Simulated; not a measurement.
# BaLiGe (built on the sites of a database entry of BaLiSi): phonon inputs changed, part 2 of 2

Wanted: the effect of changed and faulty phonon settings on BaLiGe (built on the sites of a database entry of BaLiSi).

DFT PBE+D4, scalar-relativistic, plane waves, PAW.

So far, highest frequency on the path or at a solved wavevector (cm⁻¹): step 3 (phonons on a q mesh) 304.

The structure was built from a prototype and need not be the compound's stable phase.

## 4. Test: finite displacements in the unit cell alone

The change under test: finite displacements in the unit cell alone. Against the base run the input also has a cap on SCF iterations.

input.yaml reads:

```yaml
crystal:
  lattice:
    - [4.9450818579, 2.8547e-06, 0.0]
    - [-2.4725434012, 4.2825650854, 0.0]
    - [0.0, 0.0, 3.8936167477]
  atoms:
    - { symbol: Ba, position: [0.6666666667, 0.3333333333, 0.0] }
    - { symbol: Li, position: [0.0, 0.0, 0.5] }
    - { symbol: Ge, position: [0.3333333333, 0.6666666667, 0.5] }
kpoints:
  mp_grid: { grid: [12, 12, 12] }
hamiltonian:
  xc: pbe
  dispersion: d4
scf:
  occupations: { method: methfessel_paxton, width: 0.2 }
  max_iter: 90
output:
  eigenvalues: true
phonons:
  method: fd
```

The run is started by

```console
> dft run input.yaml --threads 4 --pin off --max-ram 14336MiB --backend cpu --events-out ev --progress --plain --runs-dir out
```

Numbers of over 12 decimals in the logs are rounded to 6 here.

The log of the run:

```text
Error: invalid value for `phonons.supercell`: required by the finite-displacement method on a deck with neither qmesh nor qpoints — the diagonal repeat sets the real-space truncation of the force constants; set supercell: [n1, n2, n3], or qmesh: [n1, n2, n3] to solve the wavevectors of that mesh each in its own smallest supercell, or method: dfpt for the supercell-free response
```

Run time: 0.03 s. Hardware: 4 threads of Intel Xeon Platinum 8488C (Sapphire Rapids), shared host; peak memory 0.042 GiB.

The input was rejected at the start.

The program's message: “Error: invalid value for `phonons.supercell`: required by the finite-displacement method on a deck with neither qmesh nor qpoints — the diagonal repeat sets the real-space truncation of the force cons …”

The fault put into the input: finite displacements without a supercell.

## 5. Test: symmetry off

The change under test: symmetry off. The result should not change, only the cost. Against the base run the input also has no q mesh.

input.yaml, as its differences from that of step 4:

```diff
@@ -9,2 +9,3 @@
     - { symbol: Ge, position: [0.3333333333, 0.6666666667, 0.5] }
+  symmetry: { detect: false }
 kpoints:
@@ -16,3 +17,2 @@
   occupations: { method: methfessel_paxton, width: 0.2 }
-  max_iter: 90
 output:
@@ -20,2 +20,2 @@
 phonons:
-  method: fd
+  method: dfpt
```

The log of the run:

```text
[...]
Crystal: 3 atoms, lattice volume = 82.458 Å³
Basis set: ecut = 420 eV, 1639 PW (Γ), exchange–correlation on 72×72×54 points (8 copies of the dense FFT grid, shifted against one another)
Bands: 18, of which v1, the nominal top of the filled ones, is band 14 counted from 1 (13 counted from 0)
Symmetry: 1 space group operations
k-points: 868 of 1728 (time reversal used)
[...]
SCF iter   1: F=—  HF=-10450.803015 eV  |F-HF|=—  |Δ(HF+E_count)|=         —  Δρ=1.38e-3  dr2=3.63e-3  ethr=1.77e-3  ⟨swp⟩=8.9  Hψ=90778  notcnv=0
[...]
SCF iter  10: F=-10450.802263 eV  HF=-10450.802263 eV  |F-HF|=1.82e-12  |Δ(HF+E_count)|=  1.82e-12  S|Δr|=    0.00e0  Δρ=3.43e-8  dr2=1.07e-12  ethr=1.00e-12  ⟨swp⟩=6.4  Hψ=79542  notcnv=0
SCF 1 converged in 10 iterations: F = -10450.802263 eV  dr2 = 1.07e-12
[...]
SCF converged after 10 iterations
[...]
Free energy (F): -10450.802263 eV
[...]
Internal energy: -10450.802967 eV  (E = F + TS)
E sigma→0 (E₀):  -10450.802439 eV
Entropy (-TS):   0.000704 eV (0.235 meV/atom)
Fermi energy:    6.851026 eV
Step filling:    the computed levels leave a gap of 0.0000 eV = 0.0 smearing widths at the electron count; against every level under it full and every level over it empty, smearing changes F+E_penalty+E_count by -2.039 meV and its σ→0 estimate by -2.215 meV
[...]
--- Band table (eV; the first three rows and the last of 868) ---
  k-point 0: bands = [... 10 lower, -0.7855, 6.1764, 6.1764, 7.9099, 8.2979, 9.0696, 10.8869, 10.8869]
  k-point 1: bands = [... 10 lower, -0.7128, 6.2276, 6.2276, 7.6775, 8.2802, 9.2804, 10.3669, 10.3669]
  k-point 2: bands = [... 10 lower, -0.5124, 6.3752, 6.3752, 6.9030, 8.7158, 9.6330, 9.6344, 9.6344]
  k-point 867: bands = [... 10 lower, 0.0967, 5.6713, 5.8686, 6.0541, 7.8257, 10.3660, 11.6523, 11.9305]
[...]
k mesh reduced under 1 symmetry operation, with k and −k counted as one. Each operation leaves every solved perturbation unchanged. A smaller set is not used because the run's symmetry group and k mesh have no further operation
  ASR residual: 1.837e-5 → 0.000e0 eV/Å²; symmetrization residual: 8.880e-7 eV/Å²
[...]
ASR residual per site (eV/Å²): 7.34e-6 5.92e-6 1.84e-5
  Γ frequencies (cm⁻¹): 0.00 0.00 0.00 103.61 111.82 111.82 247.15 297.22 297.22
[...]
```

It took 3.7 min on 4 threads; peak memory 4.2 GiB; 14 min of CPU time.

This step gave:

```
sum-rule residual before enforcement : 1.84e-5 eV/Å²
```

Patterns of degenerate modes are one choice out of their space. Modes at Γ, with each element's share of the kinetic energy:

```
mode  frequency (cm⁻¹)  symmetry  Ba %  Li %  Ge %
   1               0.0  acoustic    63     3    33
   2               0.0  acoustic    63     3    33
   3               0.0  acoustic    63     3    33
   4             103.6      A2''    34     0    66
   5             111.8        E'    36     1    63
   6             111.8        E'    36     1    63
   7             247.2      A2''     3    97     1
   8             297.2        E'     1    96     3
   9             297.2        E'     1    96     3
```

With symmetry off the modes at Γ move by less than 0.1 cm⁻¹.

## 6. Summary of results

```yaml
highest_optical_mode_at_the_zone_centre_no_lo_to_term_base: 297 cm⁻¹
lowest_optical_zone_centre_mode_base: 104 cm⁻¹
highest_optical_mode_at_the_zone_centre_no_lo_to_term_symmetry_off: 297 cm⁻¹
lowest_optical_zone_centre_mode_symmetry_off: 104 cm⁻¹
```

In words: With finite displacements in the unit cell alone the run was refused at the start: finite displacements without a supercell. With symmetry off the modes at Γ move by less than 0.1 cm⁻¹. The base run itself has imaginary modes: it ran to its end, but the structure is not a minimum. The q mesh stands for a supercell only 7.8 Å across, so branches between the solved wavevectors are rough. With no gap, or one that is small against the smearing, the frequencies hang on the k mesh and the smearing, most of all near Kohn anomalies. The phonon runs are without spin polarisation, although the cell has an odd electron count. Spin-orbit coupling is left out, which can matter for the heavy elements here. In the phonons the program treats the change of the C6 weights of the dispersion term with coordination only in part. The starting cell was built on a prototype and not taken from a measurement, so the phase need not exist. These are harmonic frequencies at zero temperature: anharmonic shifts, linewidths and thermal expansion are left out.

[Logs are printed without paths, hosts, clocks, repeated set-up lines and the standing remarks that a program may print on its own settings, such as how far it seeks lower states.]

[Hosts, paths, dates, database ids (printed as entryN), source tags and the programs' standing remarks are cut or masked in the printed files.]
